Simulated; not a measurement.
# ZrZnAg in the AlB2 type: phonon-mediated transition temperature

Aim: the phonon-mediated transition temperature of ZrZnAg in the AlB2 type at ambient pressure, over a range of μ*. The cell shown first is a relaxed one, from steps not shown here.

Main program and level: unnamed code; DFT PBE, scalar-relativistic, plane waves, PAW; PAW set soft_1.

The structure was built from a prototype and need not be the compound's stable phase.

**1. The cell after earlier relaxation steps**

It takes space group P-6m2 (No. 187, hexagonal). Conventional cell: a = 4.630 Å, b = 4.630 Å, c = 2.921 Å, α = 90.00°, β = 90.00°, γ = 120.00°. Nearest to Zr lie 2 Zr at 2.92 Å and 6 Zn at 3.05 Å and 6 Ag at 3.05 Å. Nearest to Zn lie 3 Ag at 2.67 Å and 2 Zn at 2.92 Å and 6 Zr at 3.05 Å. Nearest to Ag lie 3 Zn at 2.67 Å and 2 Ag at 2.92 Å and 6 Zr at 3.05 Å. Farther neighbours are not listed.

As a file:

```cif
data_structure
_symmetry_space_group_name_H-M 'P 1'
_symmetry_Int_Tables_number 1
_cell_length_a 4.6300
_cell_length_b 4.6300
_cell_length_c 2.9207
_cell_angle_alpha 90.000
_cell_angle_beta 90.000
_cell_angle_gamma 120.000
_cell_volume 54.22
loop_
_atom_site_label
_atom_site_type_symbol
_atom_site_fract_x
_atom_site_fract_y
_atom_site_fract_z
_atom_site_occupancy
Zr1 Zr 0.00000 0.00000 0.00000 1
Zn2 Zn 0.33333 0.66667 0.50000 1
Ag3 Ag 0.66667 0.33333 0.50000 1
```

**2. Electron–phonon run: q 3×3×2, k 6×6×8, scattering 8×8×12**

The run that gives the couplings also evaluates McMillan's and Allen and Dynes's formulas and, where asked, the Eliashberg equations, over a range of μ*.

Input file input.yaml:

```yaml
crystal:
  lattice:
    - [4.6300276868, 0.0, 0.0]
    - [-2.3150138434, 4.009721597, 0.0]
    - [0.0, 0.0, 2.9206709952]
  atoms:
    - { symbol: Zr, position: [0.0, 0.0, 0.0] }
    - { symbol: Zn, position: [0.3333333333, 0.6666666667, 0.5] }
    - { symbol: Ag, position: [0.6666666667, 0.3333333333, 0.5] }
kpoints:
  mp_grid: { grid: [6, 6, 8] }
hamiltonian:
  xc: pbe
  pseudopotentials: { kind: paw, paw: { folder: soft_1 } }
scf:
  occupations: { method: methfessel_paxton, width: 0.2 }
output:
  eigenvalues: true
phonons:
  method: dfpt
  qmesh: [3, 3, 2]
  temperatures: { t_max: 1000, t_step: 50 }
  qpath:
    path:
      - [[0.0, 0.0, 0.0], [0.5, 0.0, 0.0], [0.33333333, 0.33333333, 0.0], [0.0, 0.0, 0.0], [0.0, 0.0, 0.5], [0.5, 0.0, 0.5], [0.33333333, 0.33333333, 0.5], [0.0, 0.0, 0.5]]
      - [[0.5, 0.0, 0.5], [0.5, 0.0, 0.0]]
      - [[0.33333333, 0.33333333, 0.5], [0.33333333, 0.33333333, 0.0]]
    npoints: 10
  electrical_resistivity:
    mesh: [8, 8, 12]
    temperatures: [20.0, 50.0, 77.0, 100.0, 150.0, 200.0, 300.0, 400.0, 600.0, 800.0]
  superconductivity: { mesh: [8, 8, 12] }
```

Run with:

```console
$ dft run input.yaml --threads 4 --pin off --max-ram 12288MiB --backend cpu --events-out ev --progress --plain --runs-dir out
```

Numbers of over 12 decimals in the logs are rounded to 6 here.

Log:

```text
Engine: dft, aarch64-unknown-linux-gnu
Pseudopotentials: kind: paw
Pseudopotential: Zr, paw, valence charge 12, recommended cutoff 420 eV (normal), soft_1/Zr.paw
Pseudopotential: Zn, paw, valence charge 12, recommended cutoff 420 eV (normal), soft_1/Zn.paw
Pseudopotential: Ag, paw, valence charge 19, recommended cutoff 420 eV (normal), soft_1/Ag.paw
Functional definition: PBE
  parameter kappa = 0.804
  parameter beta = 0.066725
  exchange = pbe_x(kappa = kappa, mu = beta*pi^2/3)
  correlation = pbe_c(beta = beta)
Crystal: 3 atoms, lattice volume = 54.223 Å³
Basis set: ecut = 420 eV, 1071 PW (Γ), exchange–correlation on 64×64×40 points (8 copies of the dense FFT grid, shifted against one another)
Bands: 26, of which v1, the nominal top of the filled ones, is band 22 counted from 1 (21 counted from 0)
Symmetry: 12 space group operations
k-points: 35 of 288 (time reversal used)
Non-local potential: Zr, projectors of the file, l = 0: 3, l = 1: 2, l = 2: 2, l = 3: 1
Non-local potential: Zn, projectors of the file, l = 0: 2, l = 1: 2, l = 2: 3, l = 3: 1
Non-local potential: Ag, projectors of the file, l = 0: 3, l = 1: 2, l = 2: 2, l = 3: 1
PAW form: soft (Blöchl's): semilocal exchange-correlation on the pseudo side does not see the compensation charge
PAW one-centre angular grid: Zr, 590 points (default); XC on 64 Gauss nodes
PAW one-centre angular grid: Zn, 590 points (default); XC on 64 Gauss nodes
PAW one-centre angular grid: Ag, 590 points (default); XC on 64 Gauss nodes
Initial density: superposition of atomic densities (chi_scale 0.1, normalization cell, long waves kept (reshape's long-wave potential 0.00 eV rms))
Initial wavefunctions: pseudopotential atomic-orbital guess
Functional: x = pbe(κ = 0.804, μ = 0.219515), c = pbe(β = 0.066725)
SCF iter   1: F=—  HF=-15099.543400 eV  |F-HF|=—  |Δ(HF+E_count)|=         —  Δρ=2.26e-1  dr2=4.83e1  ethr=3.10e-3  ⟨swp⟩=5.1  Hψ=3657  notcnv=0
preconditioner: auto → none  [metal: Δε(μ)=0.112 eV  Ē_g=5.749 eV  σ=0.200 eV  W_gap=0.45  n_scr=8 (ndim 8)  ℏωp=26.2 eV  f_vac=0.000  D(μ)=1.97/eV (n_scr^D=8)  sad-step TF]
SCF iter   2: F=—  HF=-15097.251143 eV  |F-HF|=—  |Δ(HF+E_count)|=    2.29e0  S|Δr|=    0.00e0  Δρ=1.55e-1  dr2=2.55e1  ethr=3.10e-3  ⟨swp⟩=2.0  Hψ=1783  notcnv=0  defer=1
SCF iter   3: F=—  HF=-15094.882451 eV  |F-HF|=—  |Δ(HF+E_count)|=    2.37e0  S|Δr|=    0.00e0  Δρ=7.76e-2  dr2=3.62e0  ethr=3.10e-3  ⟨swp⟩=2.7  Hψ=1717  notcnv=0
SCF iter   4: F=—  HF=-15094.224712 eV  |F-HF|=—  |Δ(HF+E_count)|=   6.58e-1  S|Δr|=    0.00e0  Δρ=3.00e-2  dr2=8.22e-1  ethr=3.10e-3  ⟨swp⟩=2.0  Hψ=1818  notcnv=0
SCF iter   5: F=—  HF=-15094.071827 eV  |F-HF|=—  |Δ(HF+E_count)|=   1.53e-1  S|Δr|=    0.00e0  Δρ=7.37e-3  dr2=5.22e-2  ethr=1.91e-3  ⟨swp⟩=3.0  Hψ=1757  notcnv=0
SCF iter   6: F=—  HF=-15094.061419 eV  |F-HF|=—  |Δ(HF+E_count)|=   1.04e-2  S|Δr|=    0.00e0  Δρ=2.25e-3  dr2=2.85e-3  ethr=1.21e-4  ⟨swp⟩=1.3  Hψ=1260  notcnv=0
SCF iter   7: F=—  HF=-15094.061114 eV  |F-HF|=—  |Δ(HF+E_count)|=   3.05e-4  S|Δr|=    0.00e0  Δρ=5.08e-4  dr2=1.06e-4  ethr=6.62e-6  ⟨swp⟩=2.3  Hψ=1421  notcnv=0
SCF iter   8: F=—  HF=-15094.061103 eV  |F-HF|=—  |Δ(HF+E_count)|=   1.10e-5  S|Δr|=    0.00e0  Δρ=1.00e-4  dr2=4.29e-6  ethr=2.46e-7  ⟨swp⟩=2.4  Hψ=1358  notcnv=0
SCF iter   9: F=—  HF=-15094.061101 eV  |F-HF|=—  |Δ(HF+E_count)|=   1.68e-6  S|Δr|=    0.00e0  Δρ=2.28e-5  dr2=6.20e-7  ethr=9.97e-9  ⟨swp⟩=2.1  Hψ=1290  notcnv=0
SCF iter  10: F=—  HF=-15094.061101 eV  |F-HF|=—  |Δ(HF+E_count)|=   1.36e-7  S|Δr|=    0.00e0  Δρ=7.15e-6  dr2=4.32e-8  ethr=1.44e-9  ⟨swp⟩=2.0  Hψ=1092  notcnv=0
[...]
SCF 1 converged in 12 iterations: F = -15094.061101 eV  dr2 = 4.49e-12
  greatest PAW one-centre occupation: 1.002 electrons in one spin orbital (limit 2), on the Ag atom at site 2 (counted from 0), in its partial waves of l = 0
phonons: the bands overlap, so this run is a metal and interpolates without the dipole-dipole term. If the crystal is really an insulator or semiconductor, its LO-TO splitting is missing
NSCF: frozen V_eff on 35 k-points
NSCF: frozen V_eff on 65 k-points
DFPT response loops at q = (0, 0, 0) (fractional): preconditioner auto → Kerker (q_TF=auto, 2.625 Å⁻¹) (partly filled bands, converged f_vac=0.000); β = 1.00, the filter's whole step (`scf.mixing.beta` (0.50) is not read by the response loops under this deck's `scf.mixing.preconditioner`; to damp them name `kerker` or `kerker_dos`, under which they read `scf.mixing.beta`, and type it under 1.00, their step now; both keys bind the ground state too); Broyden in place of MSR1
NSCF: frozen V_eff on 130 k-points
DFPT response loops at q = (0, 0, -0.5) (fractional): mixed as the last ones told, above
NSCF: frozen V_eff on 210 k-points
DFPT response loops at q = (0, 0.333333, 0) (fractional): mixed as the last ones told, above
NSCF: frozen V_eff on 210 k-points
DFPT response loops at q = (0, 0.333333, -0.5) (fractional): mixed as the last ones told, above
NSCF: frozen V_eff on 210 k-points
DFPT response loops at q = (0.333333, 0.333333, 0) (fractional): mixed as the last ones told, above
NSCF: frozen V_eff on 210 k-points
DFPT response loops at q = (0.333333, 0.333333, -0.5) (fractional): mixed as the last ones told, above
[...]
SCF iter   3: F=—  HF=-15094.882451 eV  |F-HF|=—  |Δ(HF+E_count)|=    2.37e0  S|Δr|=    0.00e0  Δρ=7.76e-2  dr2=3.62e0  ethr=3.10e-3  ⟨swp⟩=2.7  Hψ=1717  notcnv=0
SCF iter   4: F=—  HF=-15094.224712 eV  |F-HF|=—  |Δ(HF+E_count)|=   6.58e-1  S|Δr|=    0.00e0  Δρ=3.00e-2  dr2=8.22e-1  ethr=3.10e-3  ⟨swp⟩=2.0  Hψ=1818  notcnv=0
SCF iter   5: F=—  HF=-15094.071827 eV  |F-HF|=—  |Δ(HF+E_count)|=   1.53e-1  S|Δr|=    0.00e0  Δρ=7.37e-3  dr2=5.22e-2  ethr=1.91e-3  ⟨swp⟩=3.0  Hψ=1757  notcnv=0
SCF iter   6: F=—  HF=-15094.061419 eV  |F-HF|=—  |Δ(HF+E_count)|=   1.04e-2  S|Δr|=    0.00e0  Δρ=2.25e-3  dr2=2.85e-3  ethr=1.21e-4  ⟨swp⟩=1.3  Hψ=1260  notcnv=0
SCF iter   7: F=—  HF=-15094.061114 eV  |F-HF|=—  |Δ(HF+E_count)|=   3.05e-4  S|Δr|=    0.00e0  Δρ=5.08e-4  dr2=1.06e-4  ethr=6.62e-6  ⟨swp⟩=2.3  Hψ=1421  notcnv=0
SCF iter   8: F=—  HF=-15094.061103 eV  |F-HF|=—  |Δ(HF+E_count)|=   1.10e-5  S|Δr|=    0.00e0  Δρ=1.00e-4  dr2=4.29e-6  ethr=2.46e-7  ⟨swp⟩=2.4  Hψ=1358  notcnv=0
SCF iter   9: F=—  HF=-15094.061101 eV  |F-HF|=—  |Δ(HF+E_count)|=   1.68e-6  S|Δr|=    0.00e0  Δρ=2.28e-5  dr2=6.20e-7  ethr=9.97e-9  ⟨swp⟩=2.1  Hψ=1290  notcnv=0
SCF iter  10: F=—  HF=-15094.061101 eV  |F-HF|=—  |Δ(HF+E_count)|=   1.36e-7  S|Δr|=    0.00e0  Δρ=7.15e-6  dr2=4.32e-8  ethr=1.44e-9  ⟨swp⟩=2.0  Hψ=1092  notcnv=0
[...]
300.00      5.2614e1              no      7.0597e1      7.0597e1      1.6647e1        5.3285e1          5.1737e1
    400.00      7.1773e1              no      9.6460e1      9.6460e1      2.2399e1        7.3056e1          7.0566e1
    600.00      1.1043e2              no      1.4889e2      1.4889e2      3.3508e1        1.1362e2          1.0852e2
    800.00      1.4891e2              no      2.0121e2      2.0121e2      4.4312e1        1.5462e2          1.4632e2
  mean free path at 20 K (of a tensor a third of its trace): 8182 nm by what each carries, 3323 by the Fermi surface alone
  Hall coefficient in a weak field at 20 K (a third of the trace): 8.171e-10 m³/C (how far it moves between the two finest meshes is not known); by each state's relaxation time: 6.552e-10 m³/C; by a constant relaxation time: 4.935e-10 m³/C
  mean free path at 50 K (of a tensor a third of its trace): 101 nm by what each carries, 67.0 by the Fermi surface alone
  Hall coefficient in a weak field at 50 K (a third of the trace): 6.866e-10 m³/C (how far it moves between the two finest meshes is not known); by each state's relaxation time: 6.707e-10 m³/C; by a constant relaxation time: 4.992e-10 m³/C
  mean free path at 77 K (of a tensor a third of its trace): 29.3 nm by what each carries, 22.7 by the Fermi surface alone
  Hall coefficient in a weak field at 77 K (a third of the trace): 6.316e-10 m³/C (how far it moves between the two finest meshes is not known); by each state's relaxation time: 6.246e-10 m³/C; by a constant relaxation time: 5.014e-10 m³/C
  mean free path at 100 K (of a tensor a third of its trace): 16.9 nm by what each carries, 13.9 by the Fermi surface alone
  Hall coefficient in a weak field at 100 K (a third of the trace): 6.113e-10 m³/C (how far it moves between the two finest meshes is not known); by each state's relaxation time: 6.053e-10 m³/C; by a constant relaxation time: 5.019e-10 m³/C
  mean free path at 150 K (of a tensor a third of its trace): 8.96 nm by what each carries, 7.72 by the Fermi surface alone
  Hall coefficient in a weak field at 150 K (a third of the trace): 5.961e-10 m³/C (how far it moves between the two finest meshes is not known); by each state's relaxation time: 5.900e-10 m³/C; by a constant relaxation time: 5.018e-10 m³/C
  mean free path at 200 K (of a tensor a third of its trace): 6.26 nm by what each carries, 5.43 by the Fermi surface alone
  Hall coefficient in a weak field at 200 K (a third of the trace): 5.913e-10 m³/C (how far it moves between the two finest meshes is not known); by each state's relaxation time: 5.853e-10 m³/C; by a constant relaxation time: 5.017e-10 m³/C
  mean free path at 300 K (of a tensor a third of its trace): 4.03 nm by what each carries, 3.46 by the Fermi surface alone
  Hall coefficient in a weak field at 300 K (a third of the trace): 5.928e-10 m³/C (how far it moves between the two finest meshes is not known); by each state's relaxation time: 5.874e-10 m³/C; by a constant relaxation time: 5.028e-10 m³/C
  mean free path at 400 K (of a tensor a third of its trace): 3.03 nm by what each carries, 2.54 by the Fermi surface alone
  Hall coefficient in a weak field at 400 K (a third of the trace): 5.967e-10 m³/C (how far it moves between the two finest meshes is not known); by each state's relaxation time: 5.924e-10 m³/C; by a constant relaxation time: 5.047e-10 m³/C
  mean free path at 600 K (of a tensor a third of its trace): 2.07 nm by what each carries, 1.67 by the Fermi surface alone
  Hall coefficient in a weak field at 600 K (a third of the trace): 6.048e-10 m³/C (how far it moves between the two finest meshes is not known); by each state's relaxation time: 6.020e-10 m³/C; by a constant relaxation time: 5.083e-10 m³/C
  mean free path at 800 K (of a tensor a third of its trace): 1.62 nm by what each carries, 1.24 by the Fermi surface alone
  Hall coefficient in a weak field at 800 K (a third of the trace): 6.134e-10 m³/C (how far it moves between the two finest meshes is not known); by each state's relaxation time: 6.107e-10 m³/C; by a constant relaxation time: 5.098e-10 m³/C
  the resistivity times a path that all electrons share, by the Fermi surface of the deck's mesh alone (a third of the trace): 1.738e-15 Ω·m²
  not converged in the mesh (λ; λ_tr; the resistivity at 20 K by 49.52 %; the resistivity at 50 K by 80.91 %; the resistivity at 77 K by 89.79 %; the resistivity at 100 K by 93.06 %; the resistivity at 150 K by 96.76 %; the resistivity at 200 K by 98.68 %; the resistivity at 300 K by 98.44 %; the resistivity at 400 K by 96.91 %; the resistivity at 600 K by 91.34 %; the resistivity at 800 K by 86.11 %): between neighb [...]
  vibrations of 18 cells: unjudged by the run; compare a larger repeat
  the changes of the potential over all sites missed a rigid shift's by 0.00 % (the site terms' by 0.07 %)
  between the force constants' wavevectors the phonons are obtained by Fourier interpolation alone: along a vector of fewer than three repeats the shortest translation of the supercell is 5.841 Å, and under 7.500 Å the phonon self-energy is left out by default: enlarge phonons.supercell (under dfpt, phonons.qmesh)
--- Superconductivity: potentials and phonons of a 3×3×2 supercell ---
           mesh         λ    ħω_log (meV)  μ* declared at (meV)
         8×8×12    0.5355          13.842               15.853
          4×4×6    0.4578          15.340               16.866
  λ by the species' shares of the modes' patterns: Zr 0.2264, Zn 0.1495, Ag 0.1596
  with the Fermi level up to 26.2 meV (the hardest mode) off, states and modes as they are: density of states 0.9317 to 1.9868 /eV of one spin and cell, λ 0.5189 to 0.8079
  transition temperature on the deck's mesh (K), isotropic and anisotropic, restricted to the Fermi surface (FSR) and over the full bandwidth (FBW), and the last with the density of states resolved in a narrower window:
        μ*   McMillan   Allen–Dynes      iso. FSR      iso. FBW    aniso. FSR    aniso. FBW  narrow window
      0.08      3.234         3.319         3.093         3.102         3.198         3.199          3.197
      0.10      2.527         2.588         2.348         2.352         2.446         2.445          2.444
      0.12      1.907         1.949         1.721         1.722         1.811         1.808          1.808
      0.13      1.631         1.665         1.451         1.451         1.536         1.533          1.534
      0.14      1.378         1.406         1.209         1.208         1.289         1.286          1.287
      0.16      0.944         0.962         0.807         0.805         0.876         0.873          0.875
      0.20      0.354         0.360         0.293         0.291         0.338         0.336          0.338
  isotope coefficients −∂ln Tc/∂ln M under μ* = 0.13, the force constants as they are, of the isotropic transitions restricted to the Fermi surface and over the full bandwidth: Zr 0.175 and 0.177, Zn 0.089 and 0.089, Ag 0.087 and 0.088
  gaps at the Fermi level over the full bandwidth under μ* = 0.1, 0.611 K: 0.239 to 0.474 meV
  gaps at the Fermi level over the full bandwidth under μ* = 0.13, 0.383 K: 0.137 to 0.303 meV
  gaps at the Fermi level over the full bandwidth under μ* = 0.16, 0.218 K: 0.069 to 0.177 meV
  not converged in the mesh (λ, the transition temperature): between neighbouring meshes, the two finest first, λ moves by 14.50 % and the anisotropic transition temperature over the full bandwidth at μ* = 0.13 by 37.79 %; converged means that the two finest part by at most 2.00 % and 5.00 %
  vibrations of 18 cells: unjudged by the run; compare a larger repeat
  the changes of the potential over all sites missed a rigid shift's by 0.00 % (the site terms' by 0.07 %)
  between the force constants' wavevectors the phonons are obtained by Fourier interpolation alone: along a vector of fewer than three repeats the shortest translation of the supercell is 5.841 Å, and under 7.500 Å the phonon self-energy is left out by default: enlarge phonons.supercell (under dfpt, phonons.qmesh)
[key lines of the parts left out:]
SCF converged after 12 iterations
Free energy (F): -15094.061101 eV
Fermi energy:    14.594886 eV
```

Run time: 3.6 min. Hardware: 4 threads of Arm Neoverse V1, shared host; peak memory 0.76 GiB.

This step gave:

```yaml
volume_per_atom: 18.07 Å³/atom
metallic_on_mesh: yes
gap_on_the_k_mesh: 0 eV
zero_point_energy: 0.07423 eV/cell
share_of_imaginary_modes_in_the_plain_interpolation_between_solved_wavevectors: 0
highest_frequency_solved_or_plainly_interpolated: 211.7 cm⁻¹
debye_temperature_second_moment: 259 K
resistivity_at_300_k: 52.61 μΩ cm, mean of the axes
coupling_constant_lambda: 0.5355
density_of_states_at_the_fermi_level: 0.9671 states/eV a spin and cell
log_mean_phonon_energy_omega_log: 13.84 meV
transport_coupling_constant_lambda_tr: 0.5292, 0.5292, 0.5801 (xx, yy, zz)
drude_plasma_energy: 3.008, 3.008, 6.29 eV (xx, yy, zz)
resistivity_times_mean_free_path: 22.83, 22.83, 6.493 × 10⁻¹⁶ Ω m² (xx, yy, zz)
second_moment_phonon_energy_omega: 15.85 meV
```

Transition temperatures:

```
  μ*  McMillan Tc (K)  Allen–Dynes Tc (K)  isotropic Fermi-surface Tc (K)  isotropic full bandwidth Tc (K)  anisotropic Fermi-surface Tc (K)  anisotropic full bandwidth Tc (K)  anisotropic narrow window Tc (K)
0.08             3.23                3.32                            3.09                              3.1                               3.2                                3.2                               3.2
 0.1             2.53                2.59                            2.35                             2.35                              2.45                               2.45                              2.44
0.12             1.91                1.95                            1.72                             1.72                              1.81                               1.81                              1.81
0.13             1.63                1.67                            1.45                             1.45                              1.54                               1.53                              1.53
0.14             1.38                1.41                            1.21                             1.21                              1.29                               1.29                              1.29
0.16            0.944               0.962                           0.807                            0.805                             0.876                              0.873                             0.875
 0.2            0.354                0.36                           0.293                            0.291                             0.338                              0.336                             0.338
```

(Part 1 of 3 ends here.)

[Logs are printed without paths, hosts, clocks, repeated set-up lines and the standing remarks that a program may print on its own settings, such as how far it seeks lower states.]

[Hosts, paths, dates, database ids (printed as entryN), source tags and the programs' standing remarks are cut or masked in the printed files.]
